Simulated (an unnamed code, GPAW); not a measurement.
# Cutoff, mesh and smearing for a 8-layer slab of Au(100)

Aim: the settings at which the work function of a 8-layer slab of Au(100) stops moving.

Program: GPAW 26.7.0 and the unnamed code. Level of theory: unnamed-code plane waves; slab in vacuum with a dipole correction, relaxation, in the first sound run; inputs show where later runs differ. Results are calculated unless marked as measured.

### Step 1. The structure

The cell holds 8 atoms: 8 Au. Its edges and angles: a = 2.885 Å, b = 2.885 Å, c = 30.280 Å, α = 90.0°, β = 90.0°, γ = 90.0°. Vacuum lies along c.

### Step 2. Relaxation

The atoms are relaxed first, since the surface dipole, and with it the work function, follows the positions of the outer layers. The lowest 4 atoms are held at bulk positions and keep their forces.

Input file input.yaml:

```yaml
crystal:
  lattice:
    - [2.8849956672, 0.0, 0.0]
    - [0.0, 2.8849956672, 0.0]
    - [0.0, 0.0, 30.28]
  atoms:
    - { symbol: Au, position: [0.5, 0.5, 0.2642007926] }
    - { symbol: Au, position: [0.0, 0.0, 0.3315719947] }
    - { symbol: Au, position: [0.5, 0.5, 0.3989431968] }
    - { symbol: Au, position: [0.0, 0.0, 0.4663143989] }
    - { symbol: Au, position: [0.5, 0.5, 0.5336856011] }
    - { symbol: Au, position: [0.0, 0.0, 0.6010568032] }
    - { symbol: Au, position: [0.5, 0.5, 0.6684280053] }
    - { symbol: Au, position: [0.0, 0.0, 0.7357992074] }
kpoints:
  mp_grid: { grid: [11, 11, 1] }
hamiltonian:
  xc: pbe
scf:
  occupations: { method: fermi_dirac, width: 0.1 }
efield:
  axis: 3
  dipole_correction: true
  ramp_width: 0.05
relax:
  f_tol: 0.02
  max_steps: 60
  constraints: [{ sites: [0, 1, 2, 3] }]
output:
  write_potential: true
  write_density: true
  volumetric_format: npy
```

Started as:

```
$ dft run input.yaml --threads 2 --pin off --max-ram 4096MiB --backend cpu --events-out ev --progress --plain --runs-dir out
```

Numbers of over 12 decimals in the logs are rounded to 6 here.

Log:

```text
Engine: dft, x86_64-unknown-linux-gnu
Pseudopotentials: kind: paw
Pseudopotential: Au, paw, valence charge 19, recommended cutoff 420 eV (normal), Au.paw
Functional definition: PBE
  parameter kappa = 0.804
  parameter beta = 0.066725
  exchange = pbe_x(kappa = kappa, mu = beta*pi^2/3)
  correlation = pbe_c(beta = beta)
Crystal: 8 atoms, lattice volume = 252.026 Å³
Basis set: ecut = 420 eV, 4905 PW (Γ), exchange–correlation on 40×40×432 points (8 copies of the dense FFT grid, shifted against one another)
Bands: 92, of which v1, the nominal top of the filled ones, is band 76 counted from 1 (75 counted from 0)
Symmetry: 8 space group operations
k-points: 21 of 121
Non-local potential: Au, projectors of the file, l = 0: 3, l = 1: 2, l = 2: 2, l = 3: 1
PAW form: soft (Blöchl's): semilocal exchange-correlation on the pseudo side does not see the compensation charge
PAW one-centre angular grid: Au, 590 points (default); XC on 64 Gauss nodes
Initial density: superposition of atomic densities (neutral atoms: chi_scale 0, normalization atom), corrected by the library's trained network
Initial wavefunctions: pseudopotential atomic-orbital guess
Functional: x = pbe(κ = 0.804, μ = 0.219515), c = pbe(β = 0.066725)
SCF iter   1: F=—  HF=-105193.702477 eV  |F-HF|=—  |Δ(HF+E_count)|=         —  Δρ=4.13e-3  dr2=1.69e0  ethr=1.77e-3  p=0.000 e·Å  D=4.07e-13 V/Å  ΔV_dip=-0.00 eV  dr2_dipole=6.56e-7  V_vac-E_F(+/−)=4.61/4.61 eV  ⟨swp⟩=6.8  Hψ=7649  notcnv=0  defer=82
efield: sawtooth ramp at fractional position 0.9750 (placed from the atoms, in the widest stretch of the axis that holds none; the zero of the levels goes with the place), width 0.0500; the density the first Hamiltonian is built on has a dipole p = 0.000 e·Å; the dipole correction subtracts the counter field D = 4.07e-13 V/Å, which shifts the + side's vacuum level by -0.00 eV against the − side's; the planar-averaged density in the ramp window peaks in size at 2.3e-5 e/Å³
preconditioner: auto → LDOS  [metal: Δε(μ)=0.114 eV  Ē_g=9.569 eV  σ=0.100 eV  W_gap=0.26  n_scr=68 (ndim 8)  ℏωp=21.9 eV  f_vac=0.428  D(μ)=1.97/eV (n_scr^D=10)  β→1.0]
SCF iter   2: F=—  HF=-105193.649774 eV  |F-HF|=—  |Δ(HF+E_count)|=   5.27e-2  Δρ=1.90e-3  dr2=9.12e-2  ethr=1.11e-3  p=-0.000 e·Å  D=-2.31e-6 V/Å  ΔV_dip=0.00 eV  dr2_dipole=1.18e-6  V_vac-E_F(+/−)=5.25/5.25 eV  ⟨swp⟩=1.7  Hψ=2268  notcnv=0  defer=144
SCF iter   3: F=—  HF=-105193.645429 eV  |F-HF|=—  |Δ(HF+E_count)|=   4.35e-3  Δρ=8.35e-4  dr2=5.32e-3  ethr=6.00e-5  p=0.000 e·Å  D=8.10e-6 V/Å  ΔV_dip=-0.00 eV  dr2_dipole=4.43e-8  V_vac-E_F(+/−)=5.06/5.07 eV  ⟨swp⟩=2.0  Hψ=2374  notcnv=0  defer=145
SCF iter   4: F=—  HF=-105193.644710 eV  |F-HF|=—  |Δ(HF+E_count)|=   7.18e-4  Δρ=2.64e-4  dr2=3.30e-4  ethr=3.50e-6  p=-0.000 e·Å  D=-2.05e-6 V/Å  ΔV_dip=0.00 eV  dr2_dipole=7.60e-9  V_vac-E_F(+/−)=5.12/5.12 eV  ⟨swp⟩=2.3  Hψ=2982  notcnv=0  defer=142
SCF iter   5: F=—  HF=-105193.644661 eV  |F-HF|=—  |Δ(HF+E_count)|=   4.89e-5  Δρ=5.68e-5  dr2=1.24e-5  ethr=2.17e-7  p=-0.000 e·Å  D=-2.84e-7 V/Å  ΔV_dip=0.00 eV  dr2_dipole=1.03e-9  V_vac-E_F(+/−)=5.11/5.11 eV  ⟨swp⟩=2.7  Hψ=3292  notcnv=0  defer=141
SCF iter   6: F=-105193.644660 eV  HF=-105193.644661 eV  |F-HF|=3.01e-7  |Δ(HF+E_count)|=   7.16e-7  Δρ=1.94e-5  dr2=1.15e-6  ethr=6.58e-9  p=-0.000 e·Å  D=-1.96e-7 V/Å  ΔV_dip=0.00 eV  dr2_dipole=1.88e-10  V_vac-E_F(+/−)=5.11/5.11 eV  ⟨swp⟩=12.9  Hψ=16737  notcnv=0
SCF 1 converged in 6 iterations: F = -105193.644660 eV  dr2 = 1.15e-6
  greatest PAW one-centre occupation: 1.000 electrons in one spin orbital (limit 2), on the Au atom at site 2 (counted from 0), in its partial waves of l = 0
relax step   1: F+E_penalty+E_count = -105193.64466037 eV  Δ(F+E_penalty+E_count) = +0.000e0 eV  max|allowed force component| = 3.183e-1 eV/Å  Δτ_max = 0.0000 Å  (6 SCF iters, dr2 threshold 1.00e-5 eV, accepted)
Initial density: handed on by an earlier stage of this run
Initial wavefunctions: those handed on with the density
iter 1 solved again at ethr=7.04e-5 eV; its pass at ethr=3.10e-3 eV (dr2=1.07e-1 eV) is discarded
SCF iter   1: F=—  HF=-105193.723848 eV  |F-HF|=—  |Δ(HF+E_count)|=         —  Δρ=5.56e-3  dr2=1.05e-1  ethr=7.04e-5  p=-0.000 e·Å  D=-1.64e-6 V/Å  ΔV_dip=0.00 eV  dr2_dipole=2.15e-3  V_vac-E_F(+/−)=5.13/5.13 eV  ⟨swp⟩=2.0  Hψ=7666  notcnv=0  defer=134
efield: sawtooth ramp at fractional position 0.9750 (handed on by an earlier solve), width 0.0500; the density the first Hamiltonian is built on has a dipole p = -0.000 e·Å; the dipole correction subtracts the counter field D = -1.64e-6 V/Å, which shifts the + side's vacuum level by +0.00 eV against the − side's; the planar-averaged density in the ramp window peaks in size at 1.8e-5 e/Å³
preconditioner: auto → LDOS  [metal: Δε(μ)=0.048 eV  Ē_g=9.629 eV  σ=0.100 eV  W_gap=0.12  n_scr=68 (ndim 8)  ℏωp=21.9 eV  f_vac=0.423  D(μ)=2.02/eV (n_scr^D=10)  β→1.0]
SCF iter   2: F=—  HF=-105193.724288 eV  |F-HF|=—  |Δ(HF+E_count)|=   4.41e-4  Δρ=3.94e-3  dr2=1.16e-1  ethr=6.90e-5  p=0.008 e·Å  D=5.99e-3 V/Å  ΔV_dip=-0.18 eV  dr2_dipole=1.86e-2  V_vac-E_F(+/−)=4.93/5.11 eV  ⟨swp⟩=2.2  Hψ=3092  notcnv=0  defer=134
SCF iter   3: F=—  HF=-105193.702328 eV  |F-HF|=—  |Δ(HF+E_count)|=   2.20e-2  Δρ=8.14e-4  dr2=2.86e-3  ethr=6.90e-5  p=-0.002 e·Å  D=-1.36e-3 V/Å  ΔV_dip=0.04 eV  dr2_dipole=2.19e-4  V_vac-E_F(+/−)=5.15/5.11 eV  ⟨swp⟩=2.0  Hψ=2963  notcnv=0  defer=134
SCF iter   4: F=—  HF=-105193.701806 eV  |F-HF|=—  |Δ(HF+E_count)|=   5.22e-4  Δρ=3.56e-4  dr2=6.20e-4  ethr=1.88e-6  p=-0.001 e·Å  D=-4.07e-4 V/Å  ΔV_dip=0.01 eV  dr2_dipole=5.73e-5  V_vac-E_F(+/−)=5.12/5.11 eV  ⟨swp⟩=2.8  Hψ=3364  notcnv=0  defer=146
SCF iter   5: F=—  HF=-105193.701683 eV  |F-HF|=—  |Δ(HF+E_count)|=   1.23e-4  Δρ=1.38e-4  dr2=7.51e-5  ethr=4.08e-7  p=-0.001 e·Å  D=-7.78e-4 V/Å  ΔV_dip=0.02 eV  dr2_dipole=8.63e-6  V_vac-E_F(+/−)=5.13/5.11 eV  ⟨swp⟩=2.0  Hψ=2576  notcnv=0  defer=146
SCF iter   6: F=-105193.701663 eV  HF=-105193.701667 eV  |F-HF|=3.76e-6  |Δ(HF+E_count)|=   1.63e-5  Δρ=2.93e-5  dr2=4.29e-6  ethr=4.17e-9  p=-0.001 e·Å  D=-9.54e-4 V/Å  ΔV_dip=0.03 eV  dr2_dipole=6.43e-7  V_vac-E_F(+/−)=5.14/5.11 eV  ⟨swp⟩=12.0  Hψ=17973  notcnv=0
SCF 2 converged in 6 iterations: F = -105193.701663 eV  dr2 = 4.29e-6
  greatest PAW one-centre occupation: 1.000 electrons in one spin orbital (limit 2), on the Au atom at site 5 (counted from 0), in its partial waves of l = 0
[...]
SCF iter   3: F=—  HF=-105193.726264 eV  |F-HF|=—  |Δ(HF+E_count)|=   2.25e-2  Δρ=8.78e-4  dr2=3.09e-3  ethr=8.20e-5  p=-0.003 e·Å  D=-2.07e-3 V/Å  ΔV_dip=0.06 eV  dr2_dipole=1.13e-4  V_vac-E_F(+/−)=5.17/5.11 eV  ⟨swp⟩=2.0  Hψ=2866  notcnv=0  defer=148
SCF iter   4: F=—  HF=-105193.725740 eV  |F-HF|=—  |Δ(HF+E_count)|=   5.24e-4  Δρ=4.34e-4  dr2=8.66e-4  ethr=2.03e-6  p=-0.001 e·Å  D=-6.25e-4 V/Å  ΔV_dip=0.02 eV  dr2_dipole=1.01e-4  V_vac-E_F(+/−)=5.12/5.10 eV  ⟨swp⟩=3.0  Hψ=3560  notcnv=0  defer=148
SCF iter   5: F=—  HF=-105193.725448 eV  |F-HF|=—  |Δ(HF+E_count)|=   2.92e-4  Δρ=2.17e-4  dr2=1.85e-4  ethr=5.70e-7  p=-0.001 e·Å  D=-1.01e-3 V/Å  ΔV_dip=0.03 eV  dr2_dipole=2.06e-5  V_vac-E_F(+/−)=5.14/5.10 eV  ⟨swp⟩=2.0  Hψ=2550  notcnv=0  defer=146
SCF iter   6: F=—  HF=-105193.725412 eV  |F-HF|=—  |Δ(HF+E_count)|=   3.60e-5  Δρ=4.89e-5  dr2=1.37e-5  ethr=1.22e-7  p=-0.002 e·Å  D=-1.23e-3 V/Å  ΔV_dip=0.04 eV  dr2_dipole=2.49e-6  V_vac-E_F(+/−)=5.14/5.10 eV  ⟨swp⟩=2.0  Hψ=2793  notcnv=0  defer=146
SCF iter   7: F=-105193.725409 eV  HF=-105193.725409 eV  |F-HF|=2.70e-7  |Δ(HF+E_count)|=   2.51e-6  Δρ=1.01e-5  dr2=4.06e-7  ethr=7.87e-10  p=-0.002 e·Å  D=-1.29e-3 V/Å  ΔV_dip=0.04 eV  dr2_dipole=6.18e-8  V_vac-E_F(+/−)=5.14/5.10 eV  ⟨swp⟩=11.2  Hψ=17106  notcnv=0
SCF 3 converged in 7 iterations: F = -105193.725409 eV  dr2 = 4.06e-7
  greatest PAW one-centre occupation: 1.000 electrons in one spin orbital (limit 2), on the Au atom at site 4 (counted from 0), in its partial waves of l = 0
relax step   3: F+E_penalty+E_count = -105193.72540879 eV  Δ(F+E_penalty+E_count) = -2.375e-2 eV  max|allowed force component| = 3.447e-2 eV/Å  Δτ_max = 0.1711 Å  (7 SCF iters, dr2 threshold 1.20e-6 eV, accepted)
SCF iter   1: F=—  HF=-105193.726054 eV  |F-HF|=—  |Δ(HF+E_count)|=         —  Δρ=6.28e-4  dr2=1.41e-3  ethr=8.77e-6  p=-0.002 e·Å  D=-1.29e-3 V/Å  ΔV_dip=0.04 eV  dr2_dipole=5.53e-5  V_vac-E_F(+/−)=5.15/5.11 eV  ⟨swp⟩=3.4  Hψ=4098  notcnv=0  defer=148
efield: sawtooth ramp at fractional position 0.9750 (handed on by an earlier solve), width 0.0500; the density the first Hamiltonian is built on has a dipole p = -0.002 e·Å; the dipole correction subtracts the counter field D = -1.29e-3 V/Å, which shifts the + side's vacuum level by +0.04 eV against the − side's; the planar-averaged density in the ramp window peaks in size at 2.0e-5 e/Å³
preconditioner: auto → LDOS  [metal: Δε(μ)=0.129 eV  Ē_g=9.547 eV  σ=0.100 eV  W_gap=0.31  n_scr=68 (ndim 8)  ℏωp=21.9 eV  f_vac=0.416  D(μ)=2.02/eV (n_scr^D=10)  β→1.0]
SCF iter   2: F=—  HF=-105193.725993 eV  |F-HF|=—  |Δ(HF+E_count)|=   6.10e-5  Δρ=4.41e-4  dr2=1.47e-3  ethr=9.30e-7  p=-0.001 e·Å  D=-5.20e-4 V/Å  ΔV_dip=0.02 eV  dr2_dipole=4.23e-4  V_vac-E_F(+/−)=5.12/5.10 eV  ⟨swp⟩=2.8  Hψ=3478  notcnv=0  defer=148
SCF iter   3: F=—  HF=-105193.725747 eV  |F-HF|=—  |Δ(HF+E_count)|=   2.46e-4  Δρ=8.91e-5  dr2=4.49e-5  ethr=9.30e-7  p=-0.002 e·Å  D=-1.29e-3 V/Å  ΔV_dip=0.04 eV  dr2_dipole=1.21e-5  V_vac-E_F(+/−)=5.14/5.10 eV  ⟨swp⟩=2.0  Hψ=2756  notcnv=0  defer=148
SCF iter   4: F=—  HF=-105193.725661 eV  |F-HF|=—  |Δ(HF+E_count)|=   8.61e-5  Δρ=4.46e-5  dr2=9.99e-6  ethr=2.95e-8  p=-0.002 e·Å  D=-1.18e-3 V/Å  ΔV_dip=0.04 eV  dr2_dipole=3.24e-6  V_vac-E_F(+/−)=5.14/5.10 eV  ⟨swp⟩=3.0  Hψ=3379  notcnv=0  defer=148
SCF iter   5: F=—  HF=-105193.725659 eV  |F-HF|=—  |Δ(HF+E_count)|=   1.64e-6  Δρ=1.19e-5  dr2=5.83e-7  ethr=6.57e-9  p=-0.002 e·Å  D=-1.26e-3 V/Å  ΔV_dip=0.04 eV  dr2_dipole=8.70e-8  V_vac-E_F(+/−)=5.14/5.10 eV  ⟨swp⟩=2.0  Hψ=2733  notcnv=0  defer=148
SCF iter   6: F=-105193.725659 eV  HF=-105193.725659 eV  |F-HF|=4.86e-9  |Δ(HF+E_count)|=   1.07e-7  Δρ=2.32e-6  dr2=2.39e-8  ethr=6.58e-11  p=-0.002 e·Å  D=-1.27e-3 V/Å  ΔV_dip=0.04 eV  dr2_dipole=5.00e-10  V_vac-E_F(+/−)=5.14/5.10 eV  ⟨swp⟩=11.5  Hψ=14889  notcnv=0
SCF 4 converged in 6 iterations: F = -105193.725659 eV  dr2 = 2.39e-8
relax step   4: F+E_penalty+E_count = -105193.72565895 eV  Δ(F+E_penalty+E_count) = -2.502e-4 eV  max|allowed force component| = 3.894e-3 eV/Å  Δτ_max = 0.0181 Å  (6 SCF iters, accepted)
NSCF: frozen V_eff on 21 k-points
the band table was solved once a step of the walk had ended and its energy, with any forces and stress, was formed, with the checks that follow a solve (10466 applications of the Hamiltonian). They found nothing against the state; the energy, forces and stress were not computed again (output.eigenvalues in the input reference)
WARN: The output density's exchange-correlation potential varies sharply where the density is thin. Do not read a vacuum level from v_tot or v_xc, or from such a field of the output density. On a cell that repeats whose density bears no net charge and no dipole along the vacuum's axis use v_es (v_loc + v_h of the components); under efield.dipole_correction with no amplitude use v_es + v_field, which holds any externa [...]
SCF converged after 6 iterations
Free energy (F): -105193.725659 eV
Harris-Foulkes:  -105193.725659 eV  (|F-HF|=4.86e-9)
Internal energy: -105193.658352 eV  (E = F + TS)
E sigma→0 (E₀):  -105193.692005 eV
Entropy (-TS):   -0.067307 eV (-8.413 meV/atom)
Fermi energy:    8.747923 eV
Dipole field:    D = -0.001295 V/Å  (p = -0.001803 e·Å, saw-weighted, corrected)
Work function:   Φ+ = 5.1427 eV   Φ− = 5.1035 eV
Levels:          The Fermi level and band energies are counted from a zero that moves with the ramp; work functions are not
--- Per-component energies (eV) ---
  E_band       = -3420.047555
  E_kinetic    = 4836.163210
  E_local      = -268730.729486  (includes V_loc(G=0)·N_el)
  E_nonlocal   = 595.165410
  E_hartree    = 132485.735292
  E_xc         = -1821.380991
  E_vxc        = -2198.036263  (∫ρ·V_xc dr)
  E_paw        = -77654.718999  (= ΣΔE_a)
  E_vpaw       = -2894.154525  (= ΣTr[D̂ρ^β])
  E_aug_tail   = 0.011600  (compensation charges beyond the density's cutoff)
  E_efield     = 0.000001  (sawtooth field / dipole correction)
  E_vefield    = 0.024952  (∫n·V_field dr)
  E_ewald      = 105096.095612
  E_smearing   = -0.067307  (= −TS)
  E_closure    = -0.000000  (closes the sum)
  Σ components = -105193.725659   (vs F -105193.725659, Δ=0.00e0)
--- Forces (eV/Å), atoms counted from 1 ---
  atom   1  Au    -0.00000000     0.00000000    -0.32050731
  atom   2  Au     0.00000000     0.00000000    -0.13785263
  atom   3  Au    -0.00000000     0.00000000     0.00277194
  atom   4  Au    -0.00000000     0.00000000     0.45397137
  atom   5  Au     0.00000000     0.00000000     0.00006472
  atom   6  Au     0.00000000     0.00000000     0.00042209
  atom   7  Au    -0.00000000     0.00000000     0.00389363
  atom   8  Au     0.00000000     0.00000000    -0.00290674
  max |Σ_I F_I| component: 1.43e-4 eV/Å
--- Band table (eV; the first three rows and the last of 21) ---
  k-point 0: bands = [... 72 lower, 6.9097, 6.9097, 6.9140, 6.9736, 7.0730, 7.0730, 7.5261, 9.2276, ... 12 higher]
  k-point 1: bands = [... 72 lower, 6.7054, 6.8133, 6.8627, 6.9971, 7.0557, 7.0741, 8.1705, 9.6771, ... 12 higher]
  k-point 2: bands = [... 72 lower, 6.7274, 6.7684, 6.8601, 6.9974, 7.0135, 7.7730, 9.1083, 10.6149, ... 12 higher]
  k-point 20: bands = [... 72 lower, 9.7369, 10.6620, 10.7855, 11.7280, 11.7383, 12.5742, 12.9989, 13.1719, ... 12 higher]
--- Relaxed structure (4 steps of the walk, 4 accepted, 0 SCFs on fresh bases) ---
  F+E_penalty+E_count = -105193.72565895 eV   max|allowed force component| = 3.894e-3 eV/Å
  atoms:
    - { symbol: Au, position: [0.500000, 0.500000, 0.264201] }
    - { symbol: Au, position: [0.0, 0.0, 0.331572] }
    - { symbol: Au, position: [0.500000, 0.500000, 0.398943] }
    - { symbol: Au, position: [0.0, 0.0, 0.466314] }
    - { symbol: Au, position: [0.500000, 0.500000, 0.537302] }
    - { symbol: Au, position: [0, 0.0, 0.608075] }
    - { symbol: Au, position: [0.500000, 0.500000, 0.678651] }
    - { symbol: Au, position: [0, 0.0, 0.748441] }
```

The job ended after 1.7 min (2 threads of Intel Xeon at 2.70GHz, shared host; peak memory 0.76 GiB).

Step by step:

```
step  energy less that of the first step (eV)  largest force component (eV/Å)
   1                                   0.0000                          0.3183
   2                                  -0.0570                          0.1384
   3                                  -0.0807                          0.0345
   4                                  -0.0810                          0.0039
```

Forces are held to the 8 operations that the run works with; a distortion that breaks them can't arise in this run.

The atoms that moved most (Å):

```
atom     dx     dy     dz  length
 Au8  0.000  0.000  0.383   0.383
 Au7  0.000  0.000  0.310   0.310
 Au6  0.000  0.000  0.213   0.213
 Au5  0.000  0.000  0.109   0.109
```

This step gave:

```yaml
free_energy: -105193.7257 eV
smearing_term_ts: 0.06731 eV
symmetry_operations: 8
upper_work_function: 5.143 eV
lower_work_function: 5.103 eV
dipole_along_the_normal: -0.001803 e·Å
dipole_field: -0.001295 V/Å
vacuum_level_above: 13.89 eV
vacuum_level_below: 13.85 eV
```

The electrostatic potential energy of an electron (with the applied field's), less the Fermi level, planar mean oscillates, so the rows of the table below give means over windows of 2.1 Å about each position, cut where the curve ends. Its maxima inside the range that stand out by 2 % of the span (Å: eV): 9.0: -1.55, 11.1: -1.69, 13.0: -1.86, 15.1: -0.692, 17.4: -0.657, 19.5: -0.621, 21.6: -0.678. Its minima: 8.0: -13.9, 10.1: -14.3, 12.1: -14.4, 14.2: -14.3, 16.3: -14.3, 18.4: -14.2, 20.6: -14.2, 22.7: -13.8.

Table of electrostatic potential energy of an electron (with the applied field's), less the Fermi level, planar mean by z; means over each step:

```
z (Å)  electrostatic potential energy of an electron (with the applied field's), less the Fermi level, planar mean (eV)
 1.05                                                                                                              5.11
 3.15                                                                                                              5.10
 5.25                                                                                                              5.02
 7.35                                                                                                             -4.91
 9.45                                                                                                             -8.65
11.55                                                                                                             -8.77
13.65                                                                                                             -8.69
15.75                                                                                                             -7.99
17.85                                                                                                             -7.98
19.95                                                                                                             -7.98
22.05                                                                                                             -7.84
24.15                                                                                                              2.13
26.25                                                                                                              5.13
28.35                                                                                                              5.14
```

The valence density, planar mean oscillates, so the rows of the table below give means over windows of 2.1 Å about each position, cut where the curve ends. Its maxima inside the range that stand out by 2 % of the span (Å: e/Å³): 8.0: 2.05, 10.1: 2.04, 12.1: 2.05, 14.2: 2.05, 16.3: 2.05, 18.4: 2.04, 20.6: 2.03, 22.7: 2.03. Its minima: 9.0: 0.351, 11.1: 0.347, 13.0: 0.354, 15.1: 0.297, 17.4: 0.298, 19.5: 0.298, 21.6: 0.308.

Valence density, planar mean against z; means over each step:

```
z (Å)  valence density, planar mean (e/Å³)
 3.15                               1.1e-5
 5.25                              0.00360
 7.35                                0.879
 9.45                                 1.12
11.55                                 1.12
13.65                                 1.11
15.75                                 1.07
17.85                                 1.07
19.95                                 1.07
22.05                                 1.08
24.15                                0.186
26.25                               3.4e-4
28.35                                    0
```

The relaxation lowered the energy of the cell by 0.0810 eV.

[end of part 1 of 3]

[Logs are printed without paths, hosts, clocks, repeated set-up lines and the standing remarks that a program may print on its own settings, such as how far it seeks lower states.]

[Hosts, paths, dates, database ids (printed as entryN), source tags and the programs' standing remarks are cut or masked in the printed files.]
